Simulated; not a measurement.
# Dielectric response of CsPbCl3 (001), CsCl faces films, part 3 of 5

Wanted: ε of perovskite CsPbCl3 (001), CsCl faces by finite fields on slabs, and the band edges against the vacuum where run.

Plane-wave DFT, PBE, built-in PAW (the session's first sound run).

So far, gap on the k-mesh (eV): step 2 (relaxing the slab, 12 atoms, units 2) 2.41; step 3 (applied field, field 0.05 V/Å) 2.39; step 4 (applied field, field -0.05 V/Å) 2.39; step 6 (field 0.03 V/Å, other threshold, other force threshold) 2.41; step 7 (field -0.03 V/Å, other threshold, other force threshold) 2.41.

### Step 9. Relaxation, 17 atoms, units 3

This step: plane-wave DFT, PBE, built-in PAW.

System of this step: CsPbCl3 (001), CsCl faces, 3 units. The cell holds 17 atoms: 4 Cs, 10 Cl and 3 Pb. Its edges and angles: a = 5.610 Å, b = 5.610 Å, c = 34.830 Å, α = 90.0°, β = 90.0°, γ = 90.0°. It derives from CsPbCl3 (perovskite CsPbCl3). Vacuum lies along c.

The next thickness, treated alike, so that differences show the interior and the faces cancel.

The input, input.yaml:

```yaml
crystal:
  lattice:
    - [5.61, 0.0, 0.0]
    - [0.0, 5.61, 0.0]
    - [0.0, 0.0, 34.83]
  atoms:
    - { symbol: Cs, position: [0.0, 0.0, 0.2583979328] }
    - { symbol: Cl, position: [0.5, 0.5, 0.2583979328] }
    - { symbol: Pb, position: [0.5, 0.5, 0.3389319552] }
    - { symbol: Cl, position: [0.0, 0.5, 0.3389319552] }
    - { symbol: Cl, position: [0.5, 0.0, 0.3389319552] }
    - { symbol: Cs, position: [0.0, 0.0, 0.4194659776] }
    - { symbol: Cl, position: [0.5, 0.5, 0.4194659776] }
    - { symbol: Pb, position: [0.5, 0.5, 0.5] }
    - { symbol: Cl, position: [0.0, 0.5, 0.5] }
    - { symbol: Cl, position: [0.5, 0.0, 0.5] }
    - { symbol: Cs, position: [0.0, 0.0, 0.5805340224] }
    - { symbol: Cl, position: [0.5, 0.5, 0.5805340224] }
    - { symbol: Pb, position: [0.5, 0.5, 0.6610680448] }
    - { symbol: Cl, position: [0.0, 0.5, 0.6610680448] }
    - { symbol: Cl, position: [0.5, 0.0, 0.6610680448] }
    - { symbol: Cs, position: [0.0, 0.0, 0.7416020672] }
    - { symbol: Cl, position: [0.5, 0.5, 0.7416020672] }
kpoints:
  mp_grid: { grid: [6, 6, 1] }
hamiltonian:
  xc: pbe
scf:
  occupations: { method: fixed }
  convergence: { dr2_threshold: 1.0e-09 }
efield:
  axis: 3
  dipole_correction: true
  ramp_position: 0.97
  ramp_width: 0.06
relax:
  f_tol: 0.003
  max_steps: 100
output:
  eigenvalues: true
  write_potential: true
  write_density: true
  volumetric_format: npy
  elf: true
```

Launch:

```sh
$ dft run input.yaml --threads 4 --pin off --max-ram 12288MiB --backend cpu --events-out ev --progress --plain --runs-dir out
```

Numbers of over 12 decimals in the logs are rounded to 6 here.

The program printed:

```text
[...]
Crystal: 17 atoms, lattice volume = 1096.173 Å³
Basis set: ecut = 420 eV, 21449 PW (Γ), exchange–correlation on 80×80×480 points (8 copies of the dense FFT grid, shifted against one another)
Bands: 91, of which v1, the nominal top of the filled ones, is band 74 counted from 1 (73 counted from 0)
Symmetry: 8 space group operations
k-points: 10 of 36
[...]
- { symbol: Cs, position: [-1.1089332911244933e-18, 0, 0.579615] }
    - { symbol: Cl, position: [0.5, 0.5, 0.582882] }
    - { symbol: Pb, position: [0.5, 0.5, 0.669008] }
    - { symbol: Cl, position: [7.209026721460816e-18, 0.5, 0.667044] }
    - { symbol: Cl, position: [0.5, 0, 0.667044] }
    - { symbol: Cs, position: [-7.475909556662426e-18, 0, 0.735404] }
    - { symbol: Cl, position: [0.5, 0.5, 0.749440] }
[key lines of the parts left out:]
SCF converged after 7 iterations
Free energy (F): -69223.869318 eV
Fermi energy:    0.082538 eV
Dipole field:    D = 0.000000 V/Å  (p = 0.000000 e·Å, saw-weighted, corrected)
Work function:   Φ+ = 4.5477 eV   Φ− = 4.5477 eV
```

Elapsed: 4.3 min, on 4 threads of Arm Neoverse V2, shared host; peak memory 2.6 GiB; 17 min of CPU time.

Step by step:

```
step  energy less that of the first step (eV)  largest force component (eV/Å)
   1                                   0.0000                          0.5312
   2                                  -0.2120                          0.2134
   3                                  -0.2706                          0.1574
   4                                  -0.2845                          0.1216
   5                                  -0.2929                          0.0172
   6                                  -0.2934                          0.0075
   7                                  -0.2934                          0.0059
   8                                  -0.2935                          0.0003
```

Forces are held to the 8 operations that the run works with; a distortion that breaks them can't arise in this run.

The atoms that moved most (Å):

```
atom     dx     dy      dz  length
Pb13  0.000  0.000   0.277   0.277
 Pb3  0.000  0.000  -0.277   0.277
Cl17  0.000  0.000   0.273   0.273
 Cl2  0.000  0.000  -0.273   0.273
 Cs1  0.000  0.000   0.216   0.216
Cs16  0.000  0.000  -0.216   0.216
 Cl5  0.000  0.000  -0.208   0.208
 Cl4  0.000  0.000  -0.208   0.208
```

The relaxation took 8 steps and lowered the energy by 0.29 eV; the largest force on the free atoms ends at 3.3e-4 eV/Å.

The gap is 2.31 eV, with the valence edge 4.55 eV and the conduction edge 2.23 eV under the upper vacuum level.

### Step 10. Atoms held, 17 atoms, units 3, field 0.05 V/Å

The input, input.yaml:

```yaml
crystal:
  lattice:
    - [5.61, 0.0, 0.0]
    - [0.0, 5.61, 0.0]
    - [0.0, 0.0, 34.83]
  atoms:
    - { symbol: Cs, position: [0.0, 0.0, 0.2645955565] }
    - { symbol: Cl, position: [0.5, 0.5, 0.2505598105] }
    - { symbol: Pb, position: [0.5, 0.5, 0.3309922414] }
    - { symbol: Cl, position: [0.0, 0.5, 0.3329555804] }
    - { symbol: Cl, position: [0.5, 0.0, 0.3329555804] }
    - { symbol: Cs, position: [0.0, 0.0, 0.4203853016] }
    - { symbol: Cl, position: [0.5, 0.5, 0.4171181239] }
    - { symbol: Pb, position: [0.5, 0.5, 0.5000000007] }
    - { symbol: Cl, position: [0.0, 0.5, 0.4999999984] }
    - { symbol: Cl, position: [0.5, 0.0, 0.4999999984] }
    - { symbol: Cs, position: [0.0, 0.0, 0.5796147028] }
    - { symbol: Cl, position: [0.5, 0.5, 0.5828818748] }
    - { symbol: Pb, position: [0.5, 0.5, 0.6690077592] }
    - { symbol: Cl, position: [0.0, 0.5, 0.6670444185] }
    - { symbol: Cl, position: [0.5, 0.0, 0.6670444185] }
    - { symbol: Cs, position: [0.0, 0.0, 0.7354044443] }
    - { symbol: Cl, position: [0.5, 0.5, 0.7494401898] }
kpoints:
  mp_grid: { grid: [6, 6, 1] }
hamiltonian:
  xc: pbe
scf:
  occupations: { method: fixed }
  convergence: { dr2_threshold: 1.0e-10 }
efield:
  axis: 3
  dipole_correction: true
  ramp_position: 0.97
  ramp_width: 0.06
  amplitude: 0.05
output:
  write_potential: true
  write_density: true
  volumetric_format: npy
```

The program printed:

```text
[...]
Crystal: 17 atoms, lattice volume = 1096.173 Å³
Basis set: ecut = 420 eV, 21449 PW (Γ)
Bands: 91, of which v1, the nominal top of the filled ones, is band 74 counted from 1 (73 counted from 0)
Symmetry: 8 space group operations
k-points: 10 of 36
[...]
k-point 0: bands = [... 70 lower, -1.7051, -1.6807, -1.6807, -1.3642, 3.2657, 3.5470, 3.7667, 3.9049, ... 13 higher]
  k-point 1: bands = [... 70 lower, -1.7249, -1.6992, -1.6235, -1.2994, 3.3881, 3.6145, 3.8396, 4.0665, ... 13 higher]
  k-point 2: bands = [... 70 lower, -1.7281, -1.6837, -1.3896, -1.0197, 3.3285, 3.7527, 3.8669, 3.9026, ... 13 higher]
  k-point 9: bands = [... 70 lower, -1.6667, -0.4169, -0.2213, 0.0940, 2.3698, 2.3698, 2.5380, 2.5380, ... 13 higher]
[key lines of the parts left out:]
SCF converged after 12 iterations
Free energy (F): -69223.872710 eV
Fermi energy:    0.093955 eV
Dipole field:    D = 0.020338 V/Å  (p = 0.123202 e·Å, saw-weighted, corrected)
```

Run time: 43 s. Hardware: 4 threads; peak memory 2.6 GiB.

The dipole is 0.123 e·Å, and the gap on the mesh 2.276 eV.

### Step 11. Atoms held, 17 atoms, units 3, field -0.05 V/Å

input.yaml, as its differences from that of step 10:

```diff
@@ -35,3 +35,3 @@
   ramp_width: 0.06
-  amplitude: 0.05
+  amplitude: -0.05
 output:
```

The program printed:

```text
[...]
Crystal: 17 atoms, lattice volume = 1096.173 Å³
Basis set: ecut = 420 eV, 21449 PW (Γ)
Bands: 91, of which v1, the nominal top of the filled ones, is band 74 counted from 1 (73 counted from 0)
Symmetry: 8 space group operations
k-points: 10 of 36
[...]
k-point 0: bands = [... 70 lower, -1.7051, -1.6807, -1.6807, -1.3642, 3.2657, 3.5470, 3.7667, 3.9049, ... 13 higher]
  k-point 1: bands = [... 70 lower, -1.7249, -1.6992, -1.6235, -1.2994, 3.3881, 3.6145, 3.8396, 4.0665, ... 13 higher]
  k-point 2: bands = [... 70 lower, -1.7281, -1.6837, -1.3896, -1.0197, 3.3285, 3.7527, 3.8669, 3.9026, ... 13 higher]
  k-point 9: bands = [... 70 lower, -1.6667, -0.4169, -0.2213, 0.0940, 2.3698, 2.3698, 2.5380, 2.5380, ... 13 higher]
[key lines of the parts left out:]
SCF converged after 12 iterations
Free energy (F): -69223.872710 eV
Fermi energy:    0.093956 eV
Dipole field:    D = -0.020338 V/Å  (p = -0.123201 e·Å, saw-weighted, corrected)
```

It took 42 s on 4 threads; peak memory 2.6 GiB; 2.7 min of CPU time.

The dipole is -0.123 e·Å, and the gap on the mesh 2.276 eV.

### Step 12. Response with the atoms held, 17 atoms, units 3

This step: plane-wave DFT, PBE, built-in PAW; response to a field along the normal, atoms held.

Local field over the applied field, running mean. From the potentials at -0.05 and 0.05 V/Å; running mean over 5.61 Å, taken twice. Local field over applied field against z:

```
z (Å)  local field over applied field
  4.0                          -0.106
  4.5                           0.196
  5.0                           0.462
  5.5                           0.647
  6.0                           0.746
  6.5                           0.760
  7.0                           0.709
  7.5                           0.650
  8.0                           0.591
  8.5                           0.535
  9.0                           0.484
  9.5                           0.438
 10.0                           0.398
 10.5                           0.364
 11.0                           0.335
 11.5                           0.314
 12.0                           0.299
 12.5                           0.290
 13.0                           0.285
 13.5                           0.282
 14.0                           0.280
 14.5                           0.279
 15.0                           0.278
 15.5                           0.277
 16.0                           0.276
 16.5                           0.275
 17.0                           0.275
 17.5                           0.275
 18.0                           0.275
 18.5                           0.276
 19.0                           0.277
 19.5                           0.277
 20.0                           0.278
 20.5                           0.280
 21.0                           0.281
 21.5                           0.283
 22.0                           0.287
 22.5                           0.293
 23.0                           0.303
 23.5                           0.320
 24.0                           0.344
 24.5                           0.375
 25.0                           0.411
 25.5                           0.453
 26.0                           0.500
 26.5                           0.554
 27.0                           0.611
 27.5                           0.671
 28.0                           0.729
 28.5                           0.764
 29.0                           0.722
 29.5                           0.593
 30.0                           0.380
```

The induced dipole is that of a conductor 14.17 Å thick.

### Step 13. Relaxation, 27 atoms, units 5

This step: plane-wave DFT, PBE, built-in PAW.

System of this step: CsPbCl3 (001), CsCl faces, 5 units. The cell holds 27 atoms: 6 Cs, 16 Cl and 5 Pb. Its edges and angles: a = 5.610 Å, b = 5.610 Å, c = 46.050 Å, α = 90.0°, β = 90.0°, γ = 90.0°. It derives from CsPbCl3 (perovskite CsPbCl3). Vacuum lies along c.

The next thickness, treated alike, so that differences show the interior and the faces cancel.

The input, input.yaml:

```yaml
crystal:
  lattice:
    - [5.61, 0.0, 0.0]
    - [0.0, 5.61, 0.0]
    - [0.0, 0.0, 46.05]
  atoms:
    - { symbol: Cs, position: [0.0, 0.0, 0.1954397394] }
    - { symbol: Cl, position: [0.5, 0.5, 0.1954397394] }
    - { symbol: Pb, position: [0.5, 0.5, 0.2563517915] }
    - { symbol: Cl, position: [0.0, 0.5, 0.2563517915] }
    - { symbol: Cl, position: [0.5, 0.0, 0.2563517915] }
    - { symbol: Cs, position: [0.0, 0.0, 0.3172638436] }
    - { symbol: Cl, position: [0.5, 0.5, 0.3172638436] }
    - { symbol: Pb, position: [0.5, 0.5, 0.3781758958] }
    - { symbol: Cl, position: [0.0, 0.5, 0.3781758958] }
    - { symbol: Cl, position: [0.5, 0.0, 0.3781758958] }
    - { symbol: Cs, position: [0.0, 0.0, 0.4390879479] }
    - { symbol: Cl, position: [0.5, 0.5, 0.4390879479] }
    - { symbol: Pb, position: [0.5, 0.5, 0.5] }
    - { symbol: Cl, position: [0.0, 0.5, 0.5] }
    - { symbol: Cl, position: [0.5, 0.0, 0.5] }
    - { symbol: Cs, position: [0.0, 0.0, 0.5609120521] }
    - { symbol: Cl, position: [0.5, 0.5, 0.5609120521] }
    - { symbol: Pb, position: [0.5, 0.5, 0.6218241042] }
    - { symbol: Cl, position: [0.0, 0.5, 0.6218241042] }
    - { symbol: Cl, position: [0.5, 0.0, 0.6218241042] }
    - { symbol: Cs, position: [0.0, 0.0, 0.6827361564] }
    - { symbol: Cl, position: [0.5, 0.5, 0.6827361564] }
    - { symbol: Pb, position: [0.5, 0.5, 0.7436482085] }
    - { symbol: Cl, position: [0.0, 0.5, 0.7436482085] }
    - { symbol: Cl, position: [0.5, 0.0, 0.7436482085] }
    - { symbol: Cs, position: [0.0, 0.0, 0.8045602606] }
    - { symbol: Cl, position: [0.5, 0.5, 0.8045602606] }
kpoints:
  mp_grid: { grid: [6, 6, 1] }
hamiltonian:
  xc: pbe
scf:
  occupations: { method: fixed }
  convergence: { dr2_threshold: 1.0e-09 }
efield:
  axis: 3
  dipole_correction: true
  ramp_position: 0.97
  ramp_width: 0.06
relax:
  f_tol: 0.003
  max_steps: 100
output:
  eigenvalues: true
  dos: { projected: true, e_range: [-7, 7] }
  write_potential: true
  write_density: true
  volumetric_format: npy
checkpoint:
  write: rel5.run
  compress: false
  write_wavefunctions: false
```

The program printed:

```text
[...]
Crystal: 27 atoms, lattice volume = 1449.290 Å³
Basis set: ecut = 420 eV, 28381 PW (Γ), exchange–correlation on 80×80×640 points (8 copies of the dense FFT grid, shifted against one another)
Bands: 145, of which v1, the nominal top of the filled ones, is band 118 counted from 1 (117 counted from 0)
Symmetry: 8 space group operations
k-points: 10 of 36
[...]
- { symbol: Cs, position: [0, 0.0, 0.684994] }
    - { symbol: Cl, position: [0.500000, 0.500000, 0.688223] }
    - { symbol: Pb, position: [0.500000, 0.500000, 0.753641] }
    - { symbol: Cl, position: [0, 0.500000, 0.752262] }
    - { symbol: Cl, position: [0.500000, 0.0, 0.752262] }
    - { symbol: Cs, position: [0, 0.0, 0.803687] }
    - { symbol: Cl, position: [0.500000, 0.500000, 0.814334] }
[key lines of the parts left out:]
SCF converged after 6 iterations
Free energy (F): -110870.492030 eV
Fermi energy:    1.045741 eV
Dipole field:    D = -0.000000 V/Å  (p = -0.000004 e·Å, saw-weighted, corrected)
Work function:   Φ+ = 4.4743 eV   Φ− = 4.4742 eV
```

Elapsed: 11 min, on 4 threads; peak memory 4.6 GiB.

Step by step:

```
step  energy less that of the first step (eV)  largest force component (eV/Å)
   1                                   0.0000                          0.5306
   2                                  -0.2204                          0.2185
   3                                  -0.3198                          0.1789
   4                                  -0.3389                          0.1015
   5                                  -0.3506                          0.0415
   6                                  -0.3521                          0.0229
   7                                  -0.3525                          0.0107
   8                                  -0.3526                          0.0006
   9                                  -0.3526                          0.0003
```

Forces are held to the 8 operations that the run works with; a distortion that breaks them can't arise in this run.

The atoms that moved most (Å):

```
atom     dx     dy      dz  length
 Pb3  0.000  0.000  -0.460   0.460
Pb23  0.000  0.000   0.460   0.460
 Cl2  0.000  0.000  -0.450   0.450
Cl27  0.000  0.000   0.450   0.450
Cl24  0.000  0.000   0.397   0.397
Cl25  0.000  0.000   0.397   0.397
 Cl4  0.000  0.000  -0.397   0.397
 Cl5  0.000  0.000  -0.397   0.397
```

Running mean over 5.61 Å of the planar mean; the ramp of the sawtooth is left out. Table of electron's electrostatic potential energy less the highest filled level by z:

z (Å), electron's electrostatic potential energy less the highest filled level (eV) and a bar from the least value:
```
        4       4.47 ##############################
        5       4.37 #############################
        6       3.39 ########################
        7       2.44 ###################
        8       1.78 ###############
        9      -0.15 ####
       10      -0.79 
       11      -0.78 
       12      -0.83 
       13      -0.75 
       14      -0.31 ###
       15      -0.49 ##
       16      -0.70 #
       17      -0.59 #
       18      -0.67 #
       19      -0.68 #
       20      -0.31 ###
       21      -0.62 #
       22      -0.69 #
       23      -0.55 ##
       24      -0.68 #
       25      -0.63 #
       26      -0.30 ###
       27      -0.67 #
       28      -0.68 #
       29      -0.59 #
       30      -0.70 #
       31      -0.52 ##
       32      -0.29 ###
       33      -0.74 #
       34      -0.83 
       35      -0.78 
       36      -0.79 
       37      -0.24 ###
       38       1.72 ##############
       39       2.41 ##################
       40       3.33 ########################
       41       4.35 #############################
       42       4.47 ##############################
```

The relaxation took 9 steps and lowered the energy by 0.35 eV; the largest force on the free atoms ends at 3.2e-4 eV/Å.

The gap is 2.23 eV, with the valence edge 4.47 eV and the conduction edge 2.25 eV under the upper vacuum level.

### Step 14. Atoms held, 27 atoms, units 5, field 0.05 V/Å

The input, input.yaml:

```yaml
crystal:
  lattice:
    - [5.61, 0.0, 0.0]
    - [0.0, 5.61, 0.0]
    - [0.0, 0.0, 46.05]
  atoms:
    - { symbol: Cs, position: [0.0, 0.0, 0.196312803] }
    - { symbol: Cl, position: [0.5, 0.5, 0.1856664438] }
    - { symbol: Pb, position: [0.5, 0.5, 0.246359388] }
    - { symbol: Cl, position: [0.0, 0.5, 0.2477379721] }
    - { symbol: Cl, position: [0.5, 0.0, 0.2477379721] }
    - { symbol: Cs, position: [0.0, 0.0, 0.3150056422] }
    - { symbol: Cl, position: [0.5, 0.5, 0.3117767644] }
    - { symbol: Pb, position: [0.5, 0.5, 0.3738291332] }
    - { symbol: Cl, position: [0.0, 0.5, 0.3738292381] }
    - { symbol: Cl, position: [0.5, 0.0, 0.3738292381] }
    - { symbol: Cs, position: [0.0, 0.0, 0.4379689464] }
    - { symbol: Cl, position: [0.5, 0.5, 0.43727911] }
    - { symbol: Pb, position: [0.5, 0.5, 0.4999999984] }
    - { symbol: Cl, position: [0.0, 0.5, 0.5000000034] }
    - { symbol: Cl, position: [0.5, 0.0, 0.5000000034] }
    - { symbol: Cs, position: [0.0, 0.0, 0.5620310456] }
    - { symbol: Cl, position: [0.5, 0.5, 0.5627208906] }
    - { symbol: Pb, position: [0.5, 0.5, 0.6261708664] }
    - { symbol: Cl, position: [0.0, 0.5, 0.6261707663] }
    - { symbol: Cl, position: [0.5, 0.0, 0.6261707663] }
    - { symbol: Cs, position: [0.0, 0.0, 0.6849943531] }
    - { symbol: Cl, position: [0.5, 0.5, 0.6882232361] }
    - { symbol: Pb, position: [0.5, 0.5, 0.7536406093] }
    - { symbol: Cl, position: [0.0, 0.5, 0.7522620311] }
    - { symbol: Cl, position: [0.5, 0.0, 0.7522620311] }
    - { symbol: Cs, position: [0.0, 0.0, 0.8036871926] }
    - { symbol: Cl, position: [0.5, 0.5, 0.8143335552] }
kpoints:
  mp_grid: { grid: [6, 6, 1] }
hamiltonian:
  xc: pbe
scf:
  occupations: { method: fixed }
  convergence: { dr2_threshold: 1.0e-10 }
efield:
  axis: 3
  dipole_correction: true
  ramp_position: 0.97
  ramp_width: 0.06
  amplitude: 0.05
output:
  write_potential: true
  write_density: true
  volumetric_format: npy
```

The program printed:

```text
[...]
Crystal: 27 atoms, lattice volume = 1449.290 Å³
Basis set: ecut = 420 eV, 28381 PW (Γ)
Bands: 145, of which v1, the nominal top of the filled ones, is band 118 counted from 1 (117 counted from 0)
Symmetry: 8 space group operations
k-points: 10 of 36
[...]
k-point 0: bands = [... 114 lower, -0.7206, -0.7206, -0.7020, -0.4499, 4.0817, 4.3562, 4.5538, 4.6422, ... 23 higher]
  k-point 1: bands = [... 114 lower, -0.7390, -0.7297, -0.6267, -0.3801, 4.1547, 4.3281, 4.6531, 4.8030, ... 23 higher]
  k-point 2: bands = [... 114 lower, -0.7378, -0.5677, -0.3288, -0.0777, 3.9748, 4.4300, 4.5747, 4.7108, ... 23 higher]
  k-point 9: bands = [... 114 lower, 0.5391, 0.6696, 0.8460, 1.0821, 3.1884, 3.1884, 3.3148, 3.3405, ... 23 higher]
[key lines of the parts left out:]
SCF converged after 12 iterations
Free energy (F): -110870.497539 eV
Fermi energy:    1.082090 eV
Dipole field:    D = 0.024585 V/Å  (p = 0.196910 e·Å, saw-weighted, corrected)
```

Elapsed: 1.7 min, on 4 threads; peak memory 4.9 GiB.

The dipole is 0.197 e·Å, and the gap on the mesh 2.106 eV.

[end of part 3 of 5]

[Logs are printed without paths, hosts, clocks, repeated set-up lines and the standing remarks that a program may print on its own settings, such as how far it seeks lower states.]

[Hosts, paths, dates, database ids (printed as entryN), source tags and the programs' standing remarks are cut or masked in the printed files.]

[Maps of the electrostatic potential energy from the program leave out the sawtooth potential of an applied field or a dipole correction, so their vacuum need not be flat; planar profiles and work functions include it.]
